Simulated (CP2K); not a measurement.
## Inner-shell spectrum of silanol

Aim: the absorption lines of gas-phase silanol (Si L₂,₃ and O K edges), atom by atom, and how they depend on functional, basis and the core-level correction.

Calculated with CP2K 2026.2; linear-response TDDFT with core-valence separation, all-electron GAPW.

Report form: the programs' logs are mostly left out.

## (1) The structure

Bond lengths: Si1–O2 1.657 Å, Si1–H3 1.481 Å, Si1–H4 1.481 Å, Si1–H5 1.481 Å, O2–H6 0.969 Å. Angles: Si1–O2–H6 115.4°, O2–Si1–H3 107.7°, O2–Si1–H4 109.3°, O2–Si1–H5 109.3°, H3–Si1–H4 110.1°, H3–Si1–H5 110.1°, H4–Si1–H5 110.4°.

## (2) Geometry

The start structure is a rough guess, built from the bonding pattern.

Input file run.inp:

```
&GLOBAL
  PROJECT mol
  RUN_TYPE GEO_OPT
  PRINT_LEVEL LOW
  PREFERRED_DIAG_LIBRARY SCALAPACK
&END GLOBAL
&MOTION
  &GEO_OPT
    OPTIMIZER BFGS
    MAX_ITER 60
    MAX_FORCE 6.0E-4
    MAX_DR 6.0E-3
    RMS_DR 3.0E-3
  &END GEO_OPT
&END MOTION
&FORCE_EVAL
  &DFT
    BASIS_SET_FILE_NAME BASIS_MOLOPT_UZH
    POTENTIAL_FILE_NAME POTENTIAL_UZH
    CHARGE 0
    &MGRID
      CUTOFF 320
      REL_CUTOFF 40
    &END MGRID
    &SCF
      EPS_SCF 1.0E-6
      MAX_SCF 60
    &END SCF
    &XC
      &XC_FUNCTIONAL PBE
      &END XC_FUNCTIONAL
    &END XC
  &END DFT
  &SUBSYS
    &CELL
      ABC 10 10 10
      PERIODIC XYZ
    &END CELL
    &TOPOLOGY
      &CENTER_COORDINATES
      &END CENTER_COORDINATES
    &END TOPOLOGY
    &COORD
      Si   -0.410800   -0.035100    0.008800
      O     1.177600   -0.504300    0.049400
      H    -0.441400    1.434300   -0.172100
      H    -1.088400   -0.701400   -1.126500
      H    -1.062300   -0.403900    1.286100
      H     1.825300    0.210400   -0.045700
    &END COORD
    &KIND Si
      BASIS_SET TZV2P-MOLOPT-PBE-GTH-q4
      POTENTIAL GTH-PBE-q4
    &END KIND
    &KIND O
      BASIS_SET TZV2P-MOLOPT-PBE-GTH-q6
      POTENTIAL GTH-PBE-q6
    &END KIND
    &KIND H
      BASIS_SET TZV2P-MOLOPT-PBE-GTH-q1
      POTENTIAL GTH-PBE-q1
    &END KIND
  &END SUBSYS
&END FORCE_EVAL
```

Started as:

```console
> OMP_NUM_THREADS=2 cp2k.psmp -i run.inp -o run.out
```

Elapsed: 50 s, on 2 threads of Arm Neoverse V1, shared host; peak memory 0.58 GiB; 94 s of CPU time.

The optimisation converged. Bond lengths (Å): Si1–O2 1.658, Si–H 1.489 to 1.493, O–H 0.968.

## (3) Si L₂,₃ edge, PBEh(45%), aug-pc-2

One atom of each bonding pattern is excited: Si1 (bonded to O and 3 H).

Input file run.inp:

```
&GLOBAL
  PROJECT mol
  RUN_TYPE ENERGY
  PRINT_LEVEL LOW
  PREFERRED_DIAG_LIBRARY SCALAPACK
&END GLOBAL
&FORCE_EVAL
  &DFT
    BASIS_SET_FILE_NAME EMSL_BASIS_SETS
    POTENTIAL_FILE_NAME POTENTIAL
    AUTO_BASIS RI_XAS MEDIUM
    CHARGE 0
    &MGRID
      CUTOFF 300
      REL_CUTOFF 50
      NGRIDS 5
    &END MGRID
    &QS
      METHOD GAPW
    &END QS
    &POISSON
      PERIODIC NONE
      PSOLVER WAVELET
    &END POISSON
    &SCF
      SCF_GUESS ATOMIC
      EPS_SCF 1.0E-07
      MAX_SCF 60
    &END SCF
    &RELATIVISTIC
      METHOD ZORA
      ZORA_TYPE MP
      TRANSFORMATION ATOM
    &END RELATIVISTIC
    &XC
      &XC_FUNCTIONAL
        &HYB_GGA_XC_PBEH
          _BETA 0.45
        &END HYB_GGA_XC_PBEH
      &END XC_FUNCTIONAL
      &HF
        FRACTION 0.45
        &MEMORY
          MAX_MEMORY 3600
        &END MEMORY
      &END HF
    &END XC
    &XAS_TDP
      &DONOR_STATES
        DEFINE_EXCITED BY_INDEX
        ATOM_LIST 1
        STATE_TYPES 2p
        N_SEARCH 6
        LOCALIZE
      &END DONOR_STATES
      TAMM_DANCOFF T
      N_EXCITED 16
      EXCITATIONS RCS_SINGLET
      EXCITATIONS RCS_TRIPLET
      SOC
      GRID Si 150 200
      &KERNEL
        RI_REGION 3
        &XC_FUNCTIONAL
          &HYB_GGA_XC_PBEH
            _BETA 0.45
          &END HYB_GGA_XC_PBEH
        &END XC_FUNCTIONAL
        &EXACT_EXCHANGE
          FRACTION 0.45
        &END EXACT_EXCHANGE
      &END KERNEL
    &END XAS_TDP
    &LOCALIZE
    &END LOCALIZE
  &END DFT
  &SUBSYS
    &CELL
      ABC 11 11 11
      PERIODIC NONE
    &END CELL
    &TOPOLOGY
      &CENTER_COORDINATES
      &END CENTER_COORDINATES
    &END TOPOLOGY
    &COORD
      Si   -0.397777   -0.026652    0.009419
      O     1.194042   -0.485318    0.075960
      H    -0.516703    1.450333   -0.176594
      H    -1.071727   -0.718736   -1.124625
      H    -1.069606   -0.421036    1.278287
      H     1.861773    0.201408   -0.062447
    &END COORD
    &KIND Si
      BASIS_SET aug-pc-2
      POTENTIAL ALL
    &END KIND
    &KIND O
      BASIS_SET aug-pc-2
      POTENTIAL ALL
    &END KIND
    &KIND H
      BASIS_SET aug-pc-2
      POTENTIAL ALL
    &END KIND
  &END SUBSYS
&END FORCE_EVAL
```

It took 55 s on 2 threads; peak memory 2 GiB; 98 s of CPU time.

188 basis functions. The leading line of an atom is its first one with 35 % of the strongest within 2.5 eV of its lowest line over the strength cut. The first lines with a strength over 0.0003, states within 0.01 eV together:

| atom | energy (eV) | states | strength, one atom |
| --- | --- | --- | --- |
| Si1 (bonded to O and 3 H) | 100.40 | 3 | 0.0004 |
|  | 100.56 | 2 | 0.0044 |
|  | 100.69 | 1 | 0.0027 |
|  | 101.11 | 2 | 0.0045 |
|  | 101.26 | 1 | 0.0047 |
|  | 101.94 | 1 | 0.0006 |
|  | 101.99 | 1 | 0.0062 |

Broadened with Gaussians of full width 0.5 eV, alike atoms added (oscillator strength per eV; rows of zeros left out):

```csv
E (eV),sum
100.25,0.004
100.50,0.012
100.75,0.013
101.00,0.014
101.25,0.016
101.50,0.009
101.75,0.026
102.00,0.065
102.25,0.062
102.50,0.065
102.75,0.055
103.00,0.021
103.25,0.009
103.50,0.008
103.75,0.011
104.00,0.018
104.25,0.025
104.50,0.029
104.75,0.030
105.00,0.025
105.25,0.018
105.50,0.015
105.75,0.009
106.00,0.007
```

## (4) GW2X correction, Si L₂,₃ edge

Changed: GW2X switched on. The orbitals of the earlier run with this functional and basis are copied in, so most of the SCF is skipped.

Edit run.inp of step 3 so:

```diff
@@ -25,3 +25,3 @@
     &SCF
-      SCF_GUESS ATOMIC
+      SCF_GUESS RESTART
       EPS_SCF 1.0E-07
@@ -72,2 +72,4 @@
       &END KERNEL
+      &GW2X
+      &END GW2X
     &END XAS_TDP
```

Run time: 30 s. Hardware: 2 threads; peak memory 2.2 GiB; 53 s of CPU time.

The closing ENERGY line (-367.124 Ha) differs from the SCF total energy (-367.948 Ha); it is printed after the GW2X step and isn't used here.

The lowest line over the strength cut lies at 103.56 eV, against 100.40 eV (PBEh(45%), aug-pc-2).

Core ionisation energies at this level: Si1 107.29/107.52/107.90 eV; the 2p½ level lies 0.50 eV above the 2p3/2 pair.

## (5) O K edge, PBEh(45%), aug-pc-2

One atom of each bonding pattern is excited: O2 (bonded to Si and H).

Edit run.inp of step 4 so:

```diff
@@ -25,3 +25,3 @@
     &SCF
-      SCF_GUESS RESTART
+      SCF_GUESS ATOMIC
       EPS_SCF 1.0E-07
@@ -29,7 +29,2 @@
     &END SCF
-    &RELATIVISTIC
-      METHOD ZORA
-      ZORA_TYPE MP
-      TRANSFORMATION ATOM
-    &END RELATIVISTIC
     &XC
@@ -50,4 +45,4 @@
         DEFINE_EXCITED BY_INDEX
-        ATOM_LIST 1
-        STATE_TYPES 2p
+        ATOM_LIST 2
+        STATE_TYPES 1s
         N_SEARCH 6
@@ -56,7 +51,4 @@
       TAMM_DANCOFF T
-      N_EXCITED 16
-      EXCITATIONS RCS_SINGLET
-      EXCITATIONS RCS_TRIPLET
-      SOC
-      GRID Si 150 200
+      N_EXCITED 30
+      GRID O 150 200
       &KERNEL
@@ -72,4 +64,2 @@
       &END KERNEL
-      &GW2X
-      &END GW2X
     &END XAS_TDP
```

It took 51 s on 2 threads; peak memory 2.1 GiB; 90 s of CPU time.

188 basis functions. The leading line of an atom is its first one with 35 % of the strongest within 2.5 eV of its lowest line over the strength cut. The first lines with a strength over 0.0015, states within 0.01 eV together:

```
                   atom  energy (eV)  states  strength, one atom
O2 (bonded to Si and H)       529.14       1              0.0109
                              530.72       1              0.0223
                              531.29       1              0.0103
                              531.49       1              0.0052
                              531.60       1              0.0022
                              532.36       1              0.0060
                              532.80       1              0.0047
```

On this uncorrected scale the thresholds (GW2X ionisation energy less its shift, from the run below) lie at O2 532.7 eV; lines above them are discretised continuum.

Broadened with Gaussians of full width 0.5 eV, alike atoms added (oscillator strength per eV; rows of zeros left out):

```
E (eV)    sum
528.75  0.004
529.00  0.016
529.25  0.018
529.50  0.005
530.25  0.004
530.50  0.024
530.75  0.042
531.00  0.026
531.25  0.027
531.50  0.025
531.75  0.011
532.00  0.007
532.25  0.013
532.50  0.015
532.75  0.020
533.00  0.021
533.25  0.011
533.50  0.004
533.75  0.002
534.00  0.003
534.25  0.006
534.50  0.006
534.75  0.005
535.00  0.004
535.25  0.005
535.50  0.011
535.75  0.018
536.00  0.020
536.25  0.016
536.50  0.013
536.75  0.013
537.00  0.008
```

## (6) GW2X correction, O K edge

Changed: GW2X switched on. The orbitals of the earlier run with this functional and basis are copied in, so most of the SCF is skipped.

Edit run.inp of step 5 so:

```diff
@@ -25,3 +25,3 @@
     &SCF
-      SCF_GUESS ATOMIC
+      SCF_GUESS RESTART
       EPS_SCF 1.0E-07
@@ -64,2 +64,4 @@
       &END KERNEL
+      &GW2X
+      &END GW2X
     &END XAS_TDP
```

Run time: 26 s. Hardware: 2 threads; peak memory 2.1 GiB; 45 s of CPU time.

The closing ENERGY line (-366.200 Ha) differs from the SCF total energy (-367.023 Ha); it is printed after the GW2X step and isn't used here.

Against PBEh(45%) in aug-pc-2, the leading line moves by +4.47 eV, to 533.61 eV.

```
atom  GW2X shift (eV)  core ionisation energy (eV)  leading line (eV)  term value (eV)
  O2             4.47                       537.12             533.61             3.51
```

## (7) Another functional, Si L₂,₃ edge

Changed: functional from PBEh(45%) to PBE0.

Edit run.inp of step 3 so:

```diff
@@ -37,3 +37,2 @@
         &HYB_GGA_XC_PBEH
-          _BETA 0.45
         &END HYB_GGA_XC_PBEH
@@ -41,3 +40,3 @@
       &HF
-        FRACTION 0.45
+        FRACTION 0.25
         &MEMORY
@@ -65,3 +64,2 @@
           &HYB_GGA_XC_PBEH
-            _BETA 0.45
           &END HYB_GGA_XC_PBEH
@@ -69,3 +67,3 @@
         &EXACT_EXCHANGE
-          FRACTION 0.45
+          FRACTION 0.25
         &END EXACT_EXCHANGE
```

The job ended after 56 s (2 threads; peak memory 2 GiB; 99 s of CPU time).

The lowest line over the strength cut lies at 97.42 eV, against 100.40 eV (PBEh(45%), aug-pc-2).

## (8) Another functional, O K edge

Changed: functional from PBEh(45%) to PBEh(60%).

Edit run.inp of step 5 so:

```diff
@@ -32,3 +32,3 @@
         &HYB_GGA_XC_PBEH
-          _BETA 0.45
+          _BETA 0.60
         &END HYB_GGA_XC_PBEH
@@ -36,3 +36,3 @@
       &HF
-        FRACTION 0.45
+        FRACTION 0.6
         &MEMORY
@@ -57,3 +57,3 @@
           &HYB_GGA_XC_PBEH
-            _BETA 0.45
+            _BETA 0.60
           &END HYB_GGA_XC_PBEH
@@ -61,3 +61,3 @@
         &EXACT_EXCHANGE
-          FRACTION 0.45
+          FRACTION 0.6
         &END EXACT_EXCHANGE
```

It took 54 s on 2 threads; peak memory 2.1 GiB.

Against PBEh(45%) in aug-pc-2, the leading line moves by +6.25 eV, to 535.39 eV; the strength of O2's goes from 0.0109 to 0.0175. The next line of O2 over the strength cut lies 1.69 eV higher, against 1.58.

## (9) GW2X on another functional, Si L₂,₃ edge

Changed: functional from PBEh(45%) to PBE0 and GW2X switched on. The orbitals of the earlier run with this functional and basis are copied in, so most of the SCF is skipped.

Edit run.inp of step 3 so:

```diff
@@ -25,3 +25,3 @@
     &SCF
-      SCF_GUESS ATOMIC
+      SCF_GUESS RESTART
       EPS_SCF 1.0E-07
@@ -37,3 +37,2 @@
         &HYB_GGA_XC_PBEH
-          _BETA 0.45
         &END HYB_GGA_XC_PBEH
@@ -41,3 +40,3 @@
       &HF
-        FRACTION 0.45
+        FRACTION 0.25
         &MEMORY
@@ -65,3 +64,2 @@
           &HYB_GGA_XC_PBEH
-            _BETA 0.45
           &END HYB_GGA_XC_PBEH
@@ -69,5 +67,7 @@
         &EXACT_EXCHANGE
-          FRACTION 0.45
+          FRACTION 0.25
         &END EXACT_EXCHANGE
       &END KERNEL
+      &GW2X
+      &END GW2X
     &END XAS_TDP
```

Elapsed: 31 s, on 2 threads; peak memory 2.2 GiB.

The closing ENERGY line (-367.117 Ha) differs from the SCF total energy (-367.922 Ha); it is printed after the GW2X step and isn't used here.

The lowest line over the strength cut lies at 104.86 eV, against 100.40 eV (PBEh(45%), aug-pc-2).

Core ionisation energies at this level: Si1 107.27/107.31/107.88 eV; the 2p½ level lies 0.59 eV above the 2p3/2 pair.

## (10) Another functional, O K edge

Changed: functional from PBEh(45%) to BHandHLYP.

Edit run.inp of step 5 so:

```diff
@@ -31,8 +31,7 @@
       &XC_FUNCTIONAL
-        &HYB_GGA_XC_PBEH
-          _BETA 0.45
-        &END HYB_GGA_XC_PBEH
+        &HYB_GGA_XC_BHANDHLYP
+        &END HYB_GGA_XC_BHANDHLYP
       &END XC_FUNCTIONAL
       &HF
-        FRACTION 0.45
+        FRACTION 0.5
         &MEMORY
@@ -56,8 +55,7 @@
         &XC_FUNCTIONAL
-          &HYB_GGA_XC_PBEH
-            _BETA 0.45
-          &END HYB_GGA_XC_PBEH
+          &HYB_GGA_XC_BHANDHLYP
+          &END HYB_GGA_XC_BHANDHLYP
         &END XC_FUNCTIONAL
         &EXACT_EXCHANGE
-          FRACTION 0.45
+          FRACTION 0.5
         &END EXACT_EXCHANGE
```

Elapsed: 51 s, on 2 threads; peak memory 2.1 GiB.

Against PBEh(45%) in aug-pc-2, the leading line moves by +2.46 eV, to 531.60 eV; the strength of O2's goes from 0.0109 to 0.0137. The next line of O2 over the strength cut lies 1.73 eV higher, against 1.58.

## (11) Another functional, Si L₂,₃ edge

Changed: functional from PBEh(45%) to PBEh(60%).

Edit run.inp of step 3 so:

```diff
@@ -37,3 +37,3 @@
         &HYB_GGA_XC_PBEH
-          _BETA 0.45
+          _BETA 0.60
         &END HYB_GGA_XC_PBEH
@@ -41,3 +41,3 @@
       &HF
-        FRACTION 0.45
+        FRACTION 0.6
         &MEMORY
@@ -65,3 +65,3 @@
           &HYB_GGA_XC_PBEH
-            _BETA 0.45
+            _BETA 0.60
           &END HYB_GGA_XC_PBEH
@@ -69,3 +69,3 @@
         &EXACT_EXCHANGE
-          FRACTION 0.45
+          FRACTION 0.6
         &END EXACT_EXCHANGE
```

It took 56 s on 2 threads; peak memory 2 GiB.

The lowest line over the strength cut lies at 102.60 eV, against 100.40 eV (PBEh(45%), aug-pc-2).

## (12) The Si L₂,₃ edge level by level

```csv
level,exact exchange (%),Si1 (eV)
PBE0,25,97.5
PBEh(45%),45,101.1
PBEh(60%),60,103.4
PBE0 + GW2X,25,104.9
PBEh(45%) + GW2X,45,104.4
```

First maxima of the broadened partial spectra.

## (13) The O K edge level by level

```csv
level,exact exchange (%),O2 (eV)
PBEh(45%),45,529.14
BHandHLYP,50,531.60
PBEh(60%),60,535.39
PBEh(45%) + GW2X,45,533.61
```

Leading lines.

## (14) Outcome

| Quantity | Value |
| --- | --- |
| O 1s ionisation energy, PBEh(45%) + GW2X | O2 537.12 eV |
| Si L₂,₃ edge, leading lines, PBEh(45%) + GW2X | Si1 105.20 eV |
| O K edge, leading lines, PBEh(45%) + GW2X | O2 533.61 eV |

**Reading.** At the O K edge the leading line of O2 moves from 529.1 eV (PBEh(45%)) to 535.4 eV (PBEh(60%)); with GW2X it lies at 533.6 eV (PBEh(45%)). Lines are vertical, at one geometry, with no vibrational structure. GW2X ionisation energies and lines can be off by 1 to 2 eV either way, and a good line position may hide errors that cancel. Rydberg lines, and the discretised continuum above threshold, depend on the basis and the box.

[Logs are printed without paths, hosts, clocks, repeated set-up lines and the standing remarks that a program may print on its own settings, such as how far it seeks lower states.]

[Hosts, paths, dates, database ids (printed as entryN), source tags and the programs' standing remarks are cut or masked in the printed files.]
